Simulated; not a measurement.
# CH2 on Ag(100), ontop start, 2x2 cell: work function, bands and core levels, part 3 of 4

Aim: how the adsorbate changes the work function, the valence spectrum and the core levels in CH2 on Ag(100), ontop start, 2x2 cell. Spin–orbit coupling is left out of the bands throughout.

DFT, PBE, plane-wave PAW, scalar-relativistic; PAW set soft_1.

So far, work function, upper face (eV): step 2 (the clean face) 4.20; step 3 (relaxing the atoms) 4.36.

**4. Bands by layer (continued)**

The planar mean, electrostatic potential oscillates, so the rows of the table below give means over windows of 2.16 Å about each position, cut where the curve ends. Its maxima inside the range that stand out by 2 % of the span (Å: eV): 8.5: -0.599, 10.6: -0.521, 12.6: -0.568, 14.8: -0.878, 17.2: 3.03. Its minima: 7.5: -7.73, 9.5: -7.89, 11.6: -7.84, 13.8: -7.85, 15.8: -7.72, 17.8: 1.75.

From the Fermi level. The planar mean, electrostatic potential by z; means over each step:

| z (Å) | planar mean, electrostatic potential (eV) |
| --- | --- |
| 1.08 | 4.30 |
| 3.24 | 4.29 |
| 5.40 | 3.79 |
| 7.56 | -4.68 |
| 9.72 | -5.02 |
| 11.88 | -5.03 |
| 14.04 | -5.16 |
| 16.20 | -3.64 |
| 18.36 | 2.80 |
| 20.52 | 4.34 |
| 22.68 | 4.36 |
| 24.84 | 4.35 |

The intensity has structure finer than the step of the table below, so its rows give means over 0.5 eV, whole bins alone (the curve runs from -13.6 to 1.38 eV). Peaks (eV: height): C K -5.83: 97.4, -0.33: 99.4; C K, E along x -5.92: 228; C K, E along y -0.33: 237; C K, E along z -5.53: 76.6, -1.62: 82.7; Ag L-beta2 -4.03: 100.0.

Shapes are the site's partial DOS without matrix elements, which overweights lines from ligand s bands. Intensity against emission energy less the core level's binding energy, zero at the Fermi level; means over each step; values in % of the unpolarised maximum:

| emission energy less the core level's binding energy (eV) | C K | C K, E along x | C K, E along y | C K, E along z | Ag L-beta2 |
| --- | --- | --- | --- | --- | --- |
| -13.0 | 0.506 | 0.499 | 0.0606 | 0.957 | 3.25 |
| -12.5 | 0.823 | 0.576 | 0.0672 | 1.83 | 3.65 |
| -12.0 | 1.56 | 0.672 | 0.0750 | 3.92 | 4.14 |
| -11.5 | 1.85 | 0.795 | 0.0844 | 4.66 | 4.73 |
| -11.0 | 1.20 | 0.954 | 0.0957 | 2.54 | 5.44 |
| -10.5 | 0.906 | 1.17 | 0.110 | 1.44 | 6.34 |
| -10.0 | 0.908 | 1.46 | 0.127 | 1.14 | 7.48 |
| -9.5 | 1.05 | 1.88 | 0.150 | 1.12 | 8.95 |
| -9.0 | 1.32 | 2.52 | 0.179 | 1.27 | 10.9 |
| -8.5 | 1.79 | 3.55 | 0.220 | 1.58 | 13.6 |
| -8.0 | 2.62 | 5.40 | 0.278 | 2.17 | 17.3 |
| -7.5 | 4.32 | 9.22 | 0.367 | 3.37 | 22.7 |
| -7.0 | 8.76 | 19.5 | 0.522 | 6.27 | 30.6 |
| -6.5 | 26.6 | 63.4 | 0.852 | 15.5 | 41.8 |
| -6.0 | 80.9 | 194 | 1.87 | 47.1 | 56.3 |
| -5.5 | 72.7 | 138 | 5.01 | 74.8 | 72.2 |
| -5.0 | 44.8 | 61.2 | 10.0 | 63.1 | 86.3 |
| -4.5 | 31.0 | 36.4 | 14.5 | 42.2 | 96.1 |
| -4.0 | 26.3 | 25.6 | 16.5 | 36.8 | 99.6 |
| -3.5 | 20.6 | 18.2 | 14.5 | 29.2 | 95.4 |
| -3.0 | 14.4 | 9.92 | 9.90 | 23.5 | 82.9 |
| -2.5 | 15.0 | 4.50 | 7.32 | 33.2 | 65.2 |
| -2.0 | 24.0 | 2.73 | 11.4 | 57.8 | 48.2 |
| -1.5 | 33.6 | 1.92 | 24.9 | 73.8 | 35.2 |
| -1.0 | 39.6 | 1.43 | 52.0 | 65.2 | 26.3 |
| -0.5 | 77.2 | 1.11 | 171 | 58.1 | 20.0 |
| 0.0 | 48.8 | 0.893 | 107 | 27.3 | 15.6 |
| 0.5 | 3.58 | 0.731 | 6.14 | 2.90 | 12.3 |
| 1.0 | 1.42 | 0.620 | 2.02 | 1.49 | 9.94 |

Table of broadened DOS, unweighted empty DOS by E, zero at the Fermi level; read off at these points:

E (eV), broadened DOS, unweighted empty DOS (states/eV/cell) and a bar:
```
    -0.93        0.0 
    -0.62        0.0 
    -0.33        0.5 #
    -0.12        1.9 #####
    -0.03        3.0 ########
     0.17        5.0 ##############
     0.47        6.2 #################
     0.78        6.4 ##################
     0.97        6.3 ##################
     1.27        7.0 ####################
     1.38        7.1 ####################
     1.57        6.8 ###################
     1.88        6.2 #################
     2.08        6.4 ##################
     2.38        6.5 ##################
     2.67        6.7 ###################
     2.98        7.8 ######################
     3.17        7.8 ######################
     3.48        7.2 ####################
     3.77        7.4 #####################
     4.08        8.5 ########################
     4.28        8.5 ########################
     4.58        9.2 ##########################
     4.88       10.7 ##############################
```

Recipe: projected DOS times atomic cross section and asymmetry factor (unpolarised light, 45° from the beam), occupied states only, Fermi edge at 300 K, a Lorentzian width of 0.1 eV growing by 0.08 eV per eV of binding energy, and a resolution of 0.35 eV. Each atom is damped by exp[−depth/(λ cos θ)], θ = 0° from the normal, λ from the universal curve. Curves are cut 10 eV under the photon energy, above any shell that the free atom's threshold puts out of reach, or at the lower edge of the window: 11.2 eV at 21.2 eV, 13.7 eV at 100 eV, 13.7 eV at 1486.7 eV and 13.7 eV at 5414.7 eV. A star in tables and legends marks shells that hold the states left over by the projection (1.0 % of the filled ones), a stand-in for orbitals that the files don't project on. Matrix elements of the solid and inelastic losses aren't modelled, nor non-dipole terms, which matter above 3 keV.

Share of each shell in the spectrum's area (%), by photon energy:

| shell | 21.2 eV | 100 eV | 1486.7 eV | 5414.7 eV |
| --- | --- | --- | --- | --- |
| C 2s | 0.0 | 5.4 | 0.1 | 0.1 |
| C 2p | 3.6 | 6.9 | 0.0 | 0.0 |
| Ag 5s | 0.0 | 2.3 | 1.2 | 5.4 |
| Ag 4d | 95.7 | 84.7 | 98.7 | 94.4 |

Cross sections used, in Mb an electron:

| shell | 21.2 eV | 100 eV | 1486.7 eV | 5414.7 eV |
| --- | --- | --- | --- | --- |
| C 2s | 0.58 | 0.18 | 3.1e-4 | 6.8e-6 |
| C 2p | 2.7 | 0.079 | 9.8e-6 | 5.9e-8 |
| Ag 5s | 0.011 | 0.015 | 2.7e-4 | 2.4e-5 |
| Ag 4d | 1.9 | 0.054 | 0.0021 | 3.5e-5 |

Regions along c: top from 14.7 to 22.4 Å, middle from 11.1 to 14.7 Å, bottom from 3.5 to 11.1 Å.

The largest force component on a free atom is 0.001 eV/Å, so the atoms are at rest for these settings too. At the Fermi level the DOS is 7.01 states/eV a cell.

**5. Z+1 stand-in on atom 4**

System of this step: CdAg19H2C. The cell holds 23 atoms: 2 H, 1 C, 1 Cd and 19 Ag. Its edges and angles: a = 5.869 Å, b = 5.869 Å, c = 25.870 Å, α = 90.0°, β = 90.0°, γ = 90.0°. It derives from Ag. Regions: ad, 3 atoms (2 H and 1 C); L1, 4 atoms (1 Cd and 3 Ag); L2, 4 atoms (4 Ag); L3, 4 atoms (4 Ag); rest, 8 atoms (8 Ag). Vacuum lies along c.

An atom with a screened core hole acts much like the next element, so total energies with that element on different sites give core-level shifts.

File input.yaml:

```yaml
crystal:
  lattice:
    - [5.8689862838, 0.0, 0.0]
    - [0.0, 5.8689862838, 0.0]
    - [0.0, 0.0, 25.87]
  atoms:
    - { symbol: H, position: [0.1562390833, 0.0, 0.7129537143] }
    - { symbol: H, position: [0.846204452, 0.0, 0.7131102161] }
    - { symbol: C, position: [0.0009904974, 0.0, 0.6893365781] }
    - { symbol: Cd, position: [-8.65817e-05, 0.0, 0.6109658565] }
    - { symbol: Ag, position: [0.4999347562, 0.0, 0.6069063094] }
    - { symbol: Ag, position: [8.07981e-05, 0.5, 0.6141575797] }
    - { symbol: Ag, position: [0.5000582463, 0.5, 0.6075538341] }
    - { symbol: Ag, position: [0.2466769276, 0.250731862, 0.5305512499] }
    - { symbol: Ag, position: [0.7533429631, 0.2507047234, 0.5305636567] }
    - { symbol: Ag, position: [0.2466769276, 0.749268138, 0.5305512499] }
    - { symbol: Ag, position: [0.7533429631, 0.7492952766, 0.5305636567] }
    - { symbol: Ag, position: [0.0, 0.0, 0.450328566] }
    - { symbol: Ag, position: [0.5, 0.0, 0.450328566] }
    - { symbol: Ag, position: [0.0, 0.5, 0.450328566] }
    - { symbol: Ag, position: [0.5, 0.5, 0.450328566] }
    - { symbol: Ag, position: [0.25, 0.25, 0.37011983] }
    - { symbol: Ag, position: [0.75, 0.25, 0.37011983] }
    - { symbol: Ag, position: [0.25, 0.75, 0.37011983] }
    - { symbol: Ag, position: [0.75, 0.75, 0.37011983] }
    - { symbol: Ag, position: [0.0, 0.0, 0.289911094] }
    - { symbol: Ag, position: [0.5, 0.0, 0.289911094] }
    - { symbol: Ag, position: [0.0, 0.5, 0.289911094] }
    - { symbol: Ag, position: [0.5, 0.5, 0.289911094] }
kpoints:
  mp_grid: { grid: [6, 6, 1] }
scf:
  occupations: { method: fermi_dirac, width: 0.05 }
  n_extra_bands: 19
hamiltonian:
  xc: pbe
  pseudopotentials: { kind: paw, paw: { folder: soft_1 } }
output:
  forces: true
  write_potential: true
  volumetric_format: []
efield:
  axis: 3
  dipole_correction: true
```

The run is started by

```sh
> dft run input.yaml --threads 8 --pin off --max-ram 40960MiB --backend cuda --events-out ev --progress --plain --runs-dir out
```

Numbers of over 12 decimals in the logs are rounded to 6 here.

What it wrote:

```text
[...]
Crystal: 23 atoms, lattice volume = 891.092 Å³
Basis set: ecut = 420 eV, 17355 PW (Γ), exchange–correlation on 80×80×360 points (8 copies of the dense FFT grid, shifted against one another)
Bands: 213, of which v1, the nominal top of the filled ones, is band 194 counted from 1 (193 counted from 0)
Symmetry: 2 space group operations
[...]
k-points: 16 of 36 (time reversal used)
[...]
SCF iter   1: F=—  HF=-152762.108032 eV  |F-HF|=—  |Δ(HF+E_count)|=         —  Δρ=5.17e-2  dr2=4.21e1  ethr=3.10e-3  p=0.000 e·Å  D=1.45e-6 V/Å  ΔV_dip=-0.00 eV  dr2_dipole=5.16e0  V_vac-E_F(+/−)=4.80/4.80 eV  ⟨swp⟩=6.2  Hψ=13149  notcnv=0  defer=34
[...]
SCF iter   5: F=—  HF=-152753.446608 eV  |F-HF|=—  |Δ(HF+E_count)|=   9.63e-2  Δρ=6.80e-3  dr2=1.57e0  ethr=7.33e-4  p=-0.104 e·Å  D=-2.12e-2 V/Å  ΔV_dip=0.55 eV  dr2_dipole=7.12e-1  V_vac-E_F(+/−)=4.73/4.18 eV  ⟨swp⟩=2.1  Hψ=6139  notcnv=0  defer=138
[...]
SCF 1 converged in 13 iterations: F = -152753.335690 eV  dr2 = 4.55e-8
[...]
SCF converged after 13 iterations
[...]
```

Wall time 3.7 s (1 × NVIDIA GB200 with 8 threads of Arm Neoverse V2, shared host); peak memory 1.8 GiB; 13 s of CPU time.

Numbers from this step:

```
free energy             : -152753.3357 eV
energy at zero smearing : -152753.3092 eV
smearing term TS        : 0.05305 eV
Fermi energy            : 4.072 eV
```

**6. Z+1 stand-in on atom 7**

System of this step: CdAg19H2C. The cell holds 23 atoms: 2 H, 1 C, 19 Ag and 1 Cd. Cell: a = 5.869 Å, b = 5.869 Å, c = 25.870 Å, α = 90.0°, β = 90.0°, γ = 90.0°. It derives from Ag. Regions: ad, 3 atoms (2 H and 1 C); L1, 4 atoms (3 Ag and 1 Cd); L2, 4 atoms (4 Ag); L3, 4 atoms (4 Ag); rest, 8 atoms (8 Ag). Vacuum lies along c.

The same swap on atom 7.

input.yaml, as its differences from that of step 5:

```diff
@@ -9,6 +9,6 @@
     - { symbol: C, position: [0.0009904974, 0.0, 0.6893365781] }
-    - { symbol: Cd, position: [-8.65817e-05, 0.0, 0.6109658565] }
+    - { symbol: Ag, position: [-8.65817e-05, 0.0, 0.6109658565] }
     - { symbol: Ag, position: [0.4999347562, 0.0, 0.6069063094] }
     - { symbol: Ag, position: [8.07981e-05, 0.5, 0.6141575797] }
-    - { symbol: Ag, position: [0.5000582463, 0.5, 0.6075538341] }
+    - { symbol: Cd, position: [0.5000582463, 0.5, 0.6075538341] }
     - { symbol: Ag, position: [0.2466769276, 0.250731862, 0.5305512499] }
```

What it wrote:

```text
[...]
Crystal: 23 atoms, lattice volume = 891.092 Å³
Basis set: ecut = 420 eV, 17355 PW (Γ), exchange–correlation on 80×80×360 points (8 copies of the dense FFT grid, shifted against one another)
Bands: 213, of which v1, the nominal top of the filled ones, is band 194 counted from 1 (193 counted from 0)
Symmetry: 2 space group operations
[...]
k-points: 16 of 36 (time reversal used)
[...]
SCF iter   1: F=—  HF=-152762.184597 eV  |F-HF|=—  |Δ(HF+E_count)|=         —  Δρ=5.22e-2  dr2=4.41e1  ethr=3.10e-3  p=0.000 e·Å  D=1.36e-6 V/Å  ΔV_dip=-0.00 eV  dr2_dipole=5.31e0  V_vac-E_F(+/−)=4.82/4.82 eV  ⟨swp⟩=6.2  Hψ=13120  notcnv=0  defer=25
[...]
SCF iter   5: F=—  HF=-152753.582211 eV  |F-HF|=—  |Δ(HF+E_count)|=   6.04e-2  Δρ=1.11e-2  dr2=1.79e0  ethr=7.86e-4  p=-0.087 e·Å  D=-1.76e-2 V/Å  ΔV_dip=0.45 eV  dr2_dipole=6.88e-1  V_vac-E_F(+/−)=4.61/4.15 eV  ⟨swp⟩=2.4  Hψ=6174  notcnv=0  defer=124
[...]
SCF 1 converged in 13 iterations: F = -152753.298727 eV  dr2 = 8.07e-8
[...]
SCF converged after 13 iterations
[...]
```

The job ended after 5.8 s (1 × NVIDIA GB200 with 8 threads; peak memory 1.7 GiB; 13 s of CPU time).

This step gave:

| Quantity | Value |
| --- | --- |
| free energy | -152753.2987 eV |
| energy at zero smearing | -152753.2729 eV |
| smearing term TS | 0.05166 eV |
| Fermi energy | 4.152 eV |

**7. Z+1 stand-in on atom 12**

System of this step: CdAg19H2C. The cell holds 23 atoms: 2 H, 1 C, 19 Ag and 1 Cd. Cell: a = 5.869 Å, b = 5.869 Å, c = 25.870 Å, α = 90.0°, β = 90.0°, γ = 90.0°. It derives from Ag. Regions: ad, 3 atoms (2 H and 1 C); L1, 4 atoms (4 Ag); L2, 4 atoms (4 Ag); L3, 4 atoms (1 Cd and 3 Ag); rest, 8 atoms (8 Ag). Vacuum lies along c.

The same swap on atom 12.

input.yaml, as its differences from that of step 6:

```diff
@@ -12,3 +12,3 @@
     - { symbol: Ag, position: [8.07981e-05, 0.5, 0.6141575797] }
-    - { symbol: Cd, position: [0.5000582463, 0.5, 0.6075538341] }
+    - { symbol: Ag, position: [0.5000582463, 0.5, 0.6075538341] }
     - { symbol: Ag, position: [0.2466769276, 0.250731862, 0.5305512499] }
@@ -17,3 +17,3 @@
     - { symbol: Ag, position: [0.7533429631, 0.7492952766, 0.5305636567] }
-    - { symbol: Ag, position: [0.0, 0.0, 0.450328566] }
+    - { symbol: Cd, position: [0.0, 0.0, 0.450328566] }
     - { symbol: Ag, position: [0.5, 0.0, 0.450328566] }
```

What it wrote:

```text
[...]
Crystal: 23 atoms, lattice volume = 891.092 Å³
Basis set: ecut = 420 eV, 17355 PW (Γ), exchange–correlation on 80×80×360 points (8 copies of the dense FFT grid, shifted against one another)
Bands: 213, of which v1, the nominal top of the filled ones, is band 194 counted from 1 (193 counted from 0)
Symmetry: 2 space group operations
[...]
k-points: 16 of 36 (time reversal used)
[...]
SCF iter   1: F=—  HF=-152761.974116 eV  |F-HF|=—  |Δ(HF+E_count)|=         —  Δρ=5.21e-2  dr2=4.79e1  ethr=3.10e-3  p=0.000 e·Å  D=1.48e-6 V/Å  ΔV_dip=-0.00 eV  dr2_dipole=8.23e0  V_vac-E_F(+/−)=4.84/4.84 eV  ⟨swp⟩=6.1  Hψ=13159  notcnv=0  defer=31
[...]
SCF iter   5: F=—  HF=-152753.582849 eV  |F-HF|=—  |Δ(HF+E_count)|=   1.23e-1  Δρ=1.29e-2  dr2=1.71e0  ethr=8.77e-4  p=-0.087 e·Å  D=-1.76e-2 V/Å  ΔV_dip=0.46 eV  dr2_dipole=4.24e-1  V_vac-E_F(+/−)=4.65/4.20 eV  ⟨swp⟩=2.1  Hψ=6893  notcnv=0  defer=124
[...]
SCF 1 converged in 14 iterations: F = -152753.215523 eV  dr2 = 2.78e-8
[...]
SCF converged after 14 iterations
[...]
```

The job ended after 5.3 s (1 × NVIDIA GB200 with 8 threads; peak memory 1.7 GiB; 14 s of CPU time).

Numbers from this step:

```yaml
free_energy: -152753.2155 eV
energy_at_zero_smearing: -152753.1902 eV
smearing_term_ts: 0.05069 eV
fermi_energy: 4.124 eV
```

**8. Shifts from the Z+1 runs**

An atom with a screened core hole acts like the next element, so the difference of two such total energies is the shift between the two sites; positive is more bound. Shifts count from the last listed atom of each element.

| atom | region | replaced by | shell meant | free energy (eV) | shift (eV) |
| --- | --- | --- | --- | --- | --- |
| Ag4 | layer 1 | Cd | 3d | -152753.336 | -0.12 |
| Ag7 | layer 1 | Cd | 3d | -152753.299 | -0.08 |
| Ag12 | layer 3 | Cd | 3d | -152753.216 | +0.00 |

The stand-in's nearest image is 5.9 Å away. The method gives no absolute levels and the same shift for every shell of an atom.

(Continued in part 4 of 4.)

[Logs are printed without paths, hosts, clocks, repeated set-up lines and the standing remarks that a program may print on its own settings, such as how far it seeks lower states.]

[Hosts, paths, dates, database ids (printed as entryN), source tags and the programs' standing remarks are cut or masked in the printed files.]

[Maps of the electrostatic potential energy from the program leave out the sawtooth potential of an applied field or a dipole correction, so their vacuum need not be flat; work functions include it.]
